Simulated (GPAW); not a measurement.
# PtSe2 (1T monolayer): G0W0 on several meshes in GPAW

Aim: the GW shift of PtSe2 (1T monolayer) against the k mesh.

Method: LDA and many-body steps on it, plane waves, in GPAW 26.7.0.

## Step 1: The starting structure

The cell holds 3 atoms: 1 Pt and 2 Se. Its edges and angles: a = 3.669 Å, b = 3.669 Å, c = 14.100 Å, α = 90.0°, β = 90.0°, γ = 120.0°. Vacuum lies along c.

Structure file:

```cif
data_structure
_symmetry_space_group_name_H-M 'P 1'
_symmetry_Int_Tables_number 1
_cell_length_a 3.6686
_cell_length_b 3.6686
_cell_length_c 14.1000
_cell_angle_alpha 90.000
_cell_angle_beta 90.000
_cell_angle_gamma 120.000
_cell_volume 164.34
loop_
_atom_site_label
_atom_site_type_symbol
_atom_site_fract_x
_atom_site_fract_y
_atom_site_fract_z
_atom_site_occupancy
Pt1 Pt 0.00000 0.00000 0.50000 1
Se2 Se 0.33333 0.66667 0.59161 1
Se3 Se 0.66667 0.33333 0.40839 1
```

The structure was relaxed with LDA. The runs that relaxed it are not among those shown. Spin-orbit coupling is left out unless a step names it.

## Step 2: Empty states on the mesh, 9×9×1 mesh, 277 bands

This step: GPAW 26.7.0; DFT, LDA, plane waves, PAW.

The sums over transitions need many empty states on a uniform mesh; this step solves for them.

Input file run.py:

```python
import json
import numpy as np
from gpaw.mpi import world
from gpaw import GPAW

calc = GPAW('gs.gpw').fixed_density(kpts={'size': (9, 9, 1), 'gamma': True},
    parallel={'domain': 1, 'band': 1},
    txt='nscf.txt')
calc.diagonalize_full_hamiltonian(nbands=277)
calc.write('full.gpw', mode='all')
res = {}
kpts = calc.get_ibz_k_points()
res['kpts'] = kpts
res['eigenvalues'] = [calc.get_eigenvalues(kpt=k) for k in range(len(kpts))]
res['n_electrons'] = calc.get_number_of_electrons()

if world.rank == 0:
    with open('result.json', 'w') as f:
        json.dump(res, f, default=lambda x: x.tolist())
```

Started as:

```bash
$ mpirun -n 4 gpaw python run.py
```

Numbers of over 12 decimals in the logs are rounded to 6 here.

The program printed:

```text
Diagonalizing LCAO Hamiltonian
Converting LCAO to pw mode
convergence criteria:
- Maximum integral of absolute [eigenst]ate change: 4e-08 eV^2 / valence electron
maximum number of iterations: 100

SCF iterations
|iter     |     time |      energy | eigst |  dens |
|iter:   1|  |             | +0.64 |       |
|iter:   2|  |             | -0.49 |       |
|iter:   3|  |             | -1.57 |       |
[...]
|iter:   9|  |             | -6.29 |       |
|iter:  10|  |             | -6.94 |       |
|iter:  11|  |             | -7.43c|       |
SCF steps: 11
  __  _  _
 | _ |_)|_||  |
 |__||  | ||/\| - 26.7.0

Input parameters:
  mode=PW(ecut=450.000000),
  convergence={'density': 1e-06, 'bands': -3},
  gpts=array([18, 18, 70]),
  kpts=MonkhorstPack(size=(9, 9, 1), gamma=True),
  maxiter=100,
  nbands=21,
  occupations=Occupations(name='fermi-dirac', width=0.001, fixmagmom=False),
  parallel={'domain': 1, 'band': 1},
  xc=XC(name='LDA')
Matrix size: 3581x3581
# Writing to full.gpw (mode='all')
  [... matrices ...]

timing:  # [seconds]
  Total: 116.127  # ━━━━━━━━━━━━━━━━━━━━━━━━━━━━━━━━━━━━━━━━━━━━━━━━━━━━━━━━━
```

It took 2 min on 4 MPI ranks of Arm Neoverse V1, shared host; peak memory 4.9 GiB; 8.2 min of CPU time.

Numbers from this step:

| Quantity | Value |
| --- | --- |
| gap | 1.346 eV |
| k of the valence top | 0, 0, 0 |
| k of the conduction bottom | 0.2222, 0, 0 |
| least direct gap | 1.547 eV |
| k points computed | 12 |
| lowest point of the top converged band, above the valence top | 76.8382 eV |

On this mesh the gap is 1.346 eV.

## Step 3: 9×9×1

G0W0 replaces the xc potential by the self-energy, built once from these orbitals. Only a window of levels is corrected, while the sums run over the empty bands that the input names.

This step: G0W0 on LDA, plane waves, PAW.

Input file run.py:

```python
import json
import numpy as np
from gpaw.mpi import world
from gpaw.response.g0w0 import G0W0

gw = G0W0('full.gpw',
    filename='gw',
    kpts=[0, 3],
    bands=(12, 16),
    ecut=48,
    nbands=124,
    truncation='2D',
    integrate_gamma='sphere',
    q0_correction=True,
    frequencies={'type': 'nonlinear', 'domega0': 0.15, 'omega2': 15.0},
    eta=0.1,
    nblocksmax=True)
gw.calculate()
res = {mode: {k: v for k, v in r.items() if k != 'sigma_eskwn'}
       for mode, r in gw.all_results.items()}

if world.rank == 0:
    with open('result.json', 'w') as f:
        json.dump(res, f, default=lambda x: x.tolist())
```

Started as:

```bash
$ mpirun -n 4 gpaw python run.py
```

The program printed:

```text
Using integrator: PointIntegrator
NonLinearFrequencyDescriptor(from 0.000 to 101.637 eV, 179 points)
Nonperiodic BCs:  [False False  True]
Using integrator: PointIntegrator
NonLinearFrequencyDescriptor(from 0.000 to 101.637 eV, 179 points)
Nonperiodic BCs:  [False False  True]
Applying analytical 2D correction to W:
    Evaluating Gamma point contribution to W on a 17x17x1 grid
  ___  _ _ _
 |   || | | |
 | | || | | |
 |__ ||_____|
 |___|

BZ k-points: Symmetries present (total): 12

  [... matrices ...]
81 k-points: 9 x 9 x 1 Monkhorst-Pack grid
12 k-points in the irreducible part of the Brillouin zone
       k-points in crystal coordinates                weights
   0:     0.00000000    0.00000000    0.00000000          1/81
   1:     0.11111111    0.00000000    0.00000000          6/81
   2:     0.22222222   -0.11111111    0.00000000          6/81
   3:     0.22222222    0.00000000    0.00000000          6/81
   4:     0.33333333   -0.11111111    0.00000000         12/81
   5:     0.33333333    0.00000000    0.00000000          6/81
   6:     0.33333333    0.33333333    0.00000000          2/81
   7:     0.44444444   -0.22222222    0.00000000          6/81
   8:     0.44444444   -0.11111111    0.00000000         12/81
   9:     0.44444444    0.00000000    0.00000000          6/81
          ...
  11:     0.44444444    0.44444444    0.00000000          6/81

Distributing spins, k-points and bands (1 x 2 x 4) over 1 process
Number of blocks: 4

Quasi particle states:
k-points (IBZ indices): [0, 3]
Band range: (12, 16)
  [... matrices ...]
Computational parameters:
Plane wave cut-off: 48 eV
Number of bands: 124
Coulomb cutoff: 2D
Broadening: 0.1 eV

fxc modes: GW
Kernel: RPA
Using full-frequency real axis integration
Summing all q:

Calculating screened Coulomb potential
2D Coulomb truncation
NonLinearFrequencyDescriptor(from 0.000 to 101.637 eV, 179 points)
Removing empty qpoint cache files...

Calculating chi0 body with:
    Ground state adapter containing:
    Number of spins: 1
    Number of kpoints: 81
    Number of irreducible kpoints: 12
    Number of completely occupied states: 14
    Number of partially occupied states: 14
    Occupied states memory: 4.844970703125 M / cpu

    Linear response parametrization:
    q_c: [0.0, 0.0, 0.0]
    Number of frequency points: 179
    Planewave cutoff: 48.0
    Number of bands: 124
    Number of planewaves: 123
    Broadening (eta): 0.1
    comm.size: 4
    kncomm.size: 1
    blockcomm.size: 4

    Memory estimate of potentially large arrays:
        chi0_wGG: 10.330547 M / cpu
Integrating chi0 body.

Symmetries of q_c:
    Direct symmetries (Uq -> q): 12
    Indirect symmetries (TUq -> q): 0
In total 12 allowed symmetries.

  [... matrices ...]
12 groups of equivalent kpoints. 85.185185% reduction.

Integral kind: spectral function
Integrating chi0 head and wings.

Symmetries of q_c:
    Direct symmetries (Uq -> q): 12
    Indirect symmetries (TUq -> q): 0
In total 12 allowed symmetries.

  [... matrices ...]
12 groups of equivalent kpoints. 85.185185% reduction.

Integral kind: spectral function wings

Calculating chi0 body with:
    Ground state adapter containing:
    Number of spins: 1
    Number of kpoints: 81
    Number of irreducible kpoints: 12
    Number of completely occupied states: 14
    Number of partially occupied states: 14
[... the further q-points ...]

Results:
f:      Occupation numbers
eps:     KS-eigenvalues [eV]
vxc:     KS vxc [eV]
exx:     Exact exchange [eV]
sigma:   Self-energies [eV]
dsigma:  Self-energy derivatives
Z:       Renormalization factors
qp:      QP-energies [eV]

k-point 0 (0): (0.000, 0.000, 0.000)                GW
band       f     eps     vxc     exx   sigma  dsigma       Z      qp
                                                                   GW
  12   1.000  -1.120 -16.604 -17.829   1.421  -0.375   0.727  -0.978
  13   1.000  -1.120 -16.604 -17.829   1.421  -0.375   0.727  -0.978
  14   0.000   2.007 -21.117 -17.192  -1.820   0.112   1.126   4.377
  15   0.000   2.007 -21.117 -17.192  -1.820   0.112   1.126   4.377

k-point 1 (3): (0.222, 0.000, 0.000)                GW
band       f     eps     vxc     exx   sigma  dsigma       Z      qp
                                                                   GW
  12   1.000  -1.368 -18.577 -20.484   2.117  -0.380   0.725  -1.216
  13   1.000  -1.321 -15.549 -17.150   1.630  -0.401   0.714  -1.300
  14   0.000   0.226 -19.307 -16.065  -1.689  -0.358   0.736   1.369
  15   0.000   1.563 -20.264 -16.282  -2.156   0.090   1.099   3.570
```

Run time: 2.6 min. Hardware: 4 MPI ranks; peak memory 2 GiB.

This step gave:

```
G0W0 gap on the points computed              : 2.347 eV
least direct G0W0 gap on the computed points : 2.585 eV
Z at the valence top                         : 0.7271
Z at the conduction bottom                   : 0.7362
starting gap on the mesh                     : 1.346 eV
k of the valence top                         : 0, 0, 0
k of the conduction bottom                   : 0.2222, 0, 0
```

The gap on the mesh goes from 1.35 eV to 2.35 eV, a correction of +1.00 eV.

## Step 4: Empty states on the mesh, 6×6×1 mesh, 134 bands

This step: DFT, LDA, plane waves, PAW.

Input file run.py:

```python
import json
import numpy as np
from gpaw.mpi import world
from gpaw import GPAW

calc = GPAW('gs.gpw').fixed_density(kpts={'size': (6, 6, 1), 'gamma': True},
    nbands=156,
    convergence={'bands': 134},
    txt='nscf.txt')
calc.write('full.gpw', mode='all')
res = {}
kpts = calc.get_ibz_k_points()
res['kpts'] = kpts
res['eigenvalues'] = [calc.get_eigenvalues(kpt=k) for k in range(len(kpts))]
res['n_electrons'] = calc.get_number_of_electrons()

if world.rank == 0:
    with open('result.json', 'w') as f:
        json.dump(res, f, default=lambda x: x.tolist())
```

Started as:

```bash
$ mpirun -n 4 gpaw python run.py
```

The program printed:

```text
Diagonalizing LCAO Hamiltonian
Converting LCAO to pw mode
convergence criteria:
- Maximum integral of absolute [eigenst]ate change: 4e-08 eV^2 / valence electron
maximum number of iterations: 100

SCF iterations
|iter     |     time |      energy | eigst |  dens |
|iter:   1|  |             | +4.06 |       |
|iter:   2|  |             | +2.82 |       |
|iter:   3|  |             | +1.71 |       |
[...]
|iter:  15|  |             | -6.72 |       |
|iter:  16|  |             | -7.21 |       |
|iter:  17|  |             | -7.74c|       |
SCF steps: 17
  __  _  _
 | _ |_)|_||  |
 |__||  | ||/\| - 26.7.0

Input parameters:
  mode=PW(ecut=450.000000),
  convergence={'bands': 134},
  gpts=array([18, 18, 70]),
  kpts=MonkhorstPack(size=(6, 6, 1), gamma=True),
  maxiter=100,
  nbands=156,
  occupations=Occupations(name='fermi-dirac', width=0.001, fixmagmom=False),
  parallel={},
  xc=XC(name='LDA')
# Writing to full.gpw (mode='all')
  [... matrices ...]

timing:  # [seconds]
  Total: 0.041  # ━━━━━━━━━━━━━━━━━━━━━━━━━━━━━━━━━━━━━━━━━━━━━━━━━━━━━━━━━━━
```

Elapsed: 40 s, on 4 MPI ranks; peak memory 0.9 GiB.

This step gave:

```
gap                                                           : 1.657 eV
k of the valence top                                          : 0, 0, 0
k of the conduction bottom                                    : 0.1667, 0, 0
least direct gap                                              : 1.731 eV
k points computed                                             : 7
lowest point of the top converged band, above the valence top : 45.74 eV
```

On this mesh the gap is 1.657 eV.

## Step 5: 6×6×1

This step: G0W0 on LDA, plane waves, PAW.

Input file run.py:

```python
import json
import numpy as np
from gpaw.mpi import world
from gpaw.response.g0w0 import G0W0

gw = G0W0('full.gpw',
    filename='gw',
    kpts=[0, 1],
    bands=(12, 16),
    ecut=48,
    nbands=124,
    truncation='2D',
    integrate_gamma='sphere',
    q0_correction=True,
    frequencies={'type': 'nonlinear', 'domega0': 0.15, 'omega2': 15.0},
    eta=0.1,
    nblocksmax=True)
gw.calculate()
res = {mode: {k: v for k, v in r.items() if k != 'sigma_eskwn'}
       for mode, r in gw.all_results.items()}

if world.rank == 0:
    with open('result.json', 'w') as f:
        json.dump(res, f, default=lambda x: x.tolist())
```

Started as:

```bash
$ mpirun -n 4 gpaw python run.py
```

The program printed:

```text
Using integrator: PointIntegrator
NonLinearFrequencyDescriptor(from 0.000 to 101.637 eV, 179 points)
Nonperiodic BCs:  [False False  True]
Using integrator: PointIntegrator
NonLinearFrequencyDescriptor(from 0.000 to 101.637 eV, 179 points)
Nonperiodic BCs:  [False False  True]
Applying analytical 2D correction to W:
    Evaluating Gamma point contribution to W on a 25x25x1 grid
  ___  _ _ _
 |   || | | |
 | | || | | |
 |__ ||_____|
 |___|

BZ k-points: Symmetries present (total): 12

  [... matrices ...]
36 k-points: 6 x 6 x 1 Monkhorst-Pack grid + [1/12,1/12,0.000000]
7 k-points in the irreducible part of the Brillouin zone
       k-points in crystal coordinates                weights
   0:     0.00000000    0.00000000    0.00000000          1/36
   1:     0.16666667    0.00000000    0.00000000          6/36
   2:     0.33333333   -0.16666667    0.00000000          6/36
   3:     0.33333333    0.00000000    0.00000000          6/36
   4:     0.33333333    0.33333333    0.00000000          2/36
   5:     0.50000000    0.33333333    0.00000000         12/36
   6:     0.50000000    0.50000000    0.00000000          3/36

Distributing spins, k-points and bands (1 x 2 x 4) over 1 process
Number of blocks: 4

Quasi particle states:
k-points (IBZ indices): [0, 1]
Band range: (12, 16)
  [... matrices ...]
Computational parameters:
Plane wave cut-off: 48 eV
Number of bands: 124
Coulomb cutoff: 2D
Broadening: 0.1 eV

fxc modes: GW
Kernel: RPA
Using full-frequency real axis integration
Summing all q:

Calculating screened Coulomb potential
2D Coulomb truncation
NonLinearFrequencyDescriptor(from 0.000 to 101.637 eV, 179 points)
Removing empty qpoint cache files...

Calculating chi0 body with:
    Ground state adapter containing:
    Number of spins: 1
    Number of kpoints: 36
[...]
q_c: [1.3877787807814457e-17, 1.3877787807814457e-17, 0.0]
    Number of frequency points: 179
    Planewave cutoff: 48.0
    Number of bands: 124
    Number of planewaves: 123
    Broadening (eta): 0.1
    comm.size: 4
    kncomm.size: 1
    blockcomm.size: 4

    Memory estimate of potentially large arrays:
        chi0_wGG: 10.330547 M / cpu
Integrating chi0 body.

Symmetries of q_c:
    Direct symmetries (Uq -> q): 12
    Indirect symmetries (TUq -> q): 0
In total 12 allowed symmetries.

  [... matrices ...]
7 groups of equivalent kpoints. 80.555556% reduction.

Integral kind: spectral function
Integrating chi0 head and wings.

Symmetries of q_c:
    Direct symmetries (Uq -> q): 12
    Indirect symmetries (TUq -> q): 0
In total 12 allowed symmetries.

  [... matrices ...]
7 groups of equivalent kpoints. 80.555556% reduction.

Integral kind: spectral function wings

Calculating chi0 body with:
    Ground state adapter containing:
    Number of spins: 1
    Number of kpoints: 36
    Number of irreducible kpoints: 7
    Number of completely occupied states: 14
    Number of partially occupied states: 14
[... the further q-points ...]

Results:
f:      Occupation numbers
eps:     KS-eigenvalues [eV]
vxc:     KS vxc [eV]
exx:     Exact exchange [eV]
sigma:   Self-energies [eV]
dsigma:  Self-energy derivatives
Z:       Renormalization factors
qp:      QP-energies [eV]

k-point 0 (0): (0.000, 0.000, 0.000)                GW
band       f     eps     vxc     exx   sigma  dsigma       Z      qp
                                                                   GW
  12   1.000  -1.120 -16.604 -17.839   1.383  -0.365   0.733  -1.012
  13   1.000  -1.120 -16.604 -17.839   1.383  -0.365   0.733  -1.012
  14   0.000   2.007 -21.117 -17.163  -1.880  -0.018   0.983   4.045
[...]
k-point 1 (1): (0.167, 0.000, 0.000)                GW
band       f     eps     vxc     exx   sigma  dsigma       Z      qp
                                                                   GW
[...]
14   0.000   0.537 -19.482 -16.165  -1.709  -0.389   0.720   1.695
  15   0.000   1.649 -20.410 -16.453  -2.072  -0.027   0.974   3.485
```

It took 46 s on 4 MPI ranks; peak memory 1.4 GiB; 3.1 min of CPU time.

Numbers from this step:

```yaml
g0w0_gap_on_the_points_computed: 2.707 eV
least_direct_g0w0_gap_on_the_computed_points: 2.767 eV
z_at_the_valence_top: 0.7326
z_at_the_conduction_bottom: 0.7201
starting_gap_on_the_mesh: 1.657 eV
k_of_the_valence_top: 0, 0, 0
k_of_the_conduction_bottom: 0.1667, 0, 0
```

Against G0W0 in GPAW (9×9×1 mesh, 124 bands, screening to 48 eV, full frequency, Hilbert transform), the gap moves by +0.359 eV.

## Step 6: Side by side

Times are wall times on 4 MPI ranks of Arm Neoverse V1, shared host, good to a factor of about two.

```csv
run,mesh,bands,screening cutoff (eV),DFT gap (eV),gap on the mesh (eV),direct (eV),time
9×9×1,9×9×1,124,48,1.346,2.347,2.585,2.6 min
6×6×1,6×6×1,124,48,1.657,2.707,2.767,46 s
```

## Step 7: What came out

```json
{
 "9×9×1": "2.347 eV",
 "6×6×1": "2.707 eV",
 "known limits": "not at the basis limit; no spin polarisation; d states lean on the start; no spin-orbit coupling"
}
```

6×6×1: +0.359 eV against 9×9×1, +0.311 eV of it in the start. Bands and cutoff are finite, so the gap is not at the basis limit. The miss can reach some tenths of an eV and take either sign; the mesh is an error of its own. These stock PAW sets were not made for GW; the filled d or f shell of Se lies in the frozen core, which bears on start and correction. In the G0W0 runs levels were corrected at 2 k points alone, so a gap called «on the mesh» is the least over those, and an edge elsewhere would be missed. The runs have no spin polarisation. For a closed low-spin shell that is the natural state; where a d or f shell is open it is a constraint, and the gap is then not the crystal's own. With d states at the gap, one-shot GW leans hard on its start. The many-body steps are scalar-relativistic: spin-orbit coupling is not in them.

[Paths, hosts, dates, memory and timing lines, banners, echoed tables and standing remarks are left out of the program output.]

[Logs are printed without paths, hosts, clocks, repeated set-up lines and the standing remarks that a program may print on its own settings, such as how far it seeks lower states.]

[Runs of the session that timed out or met a known fault of the program may be left out.]

[Hosts, paths, dates, database ids (printed as entryN), source tags and the programs' standing remarks are cut or masked in the printed files.]
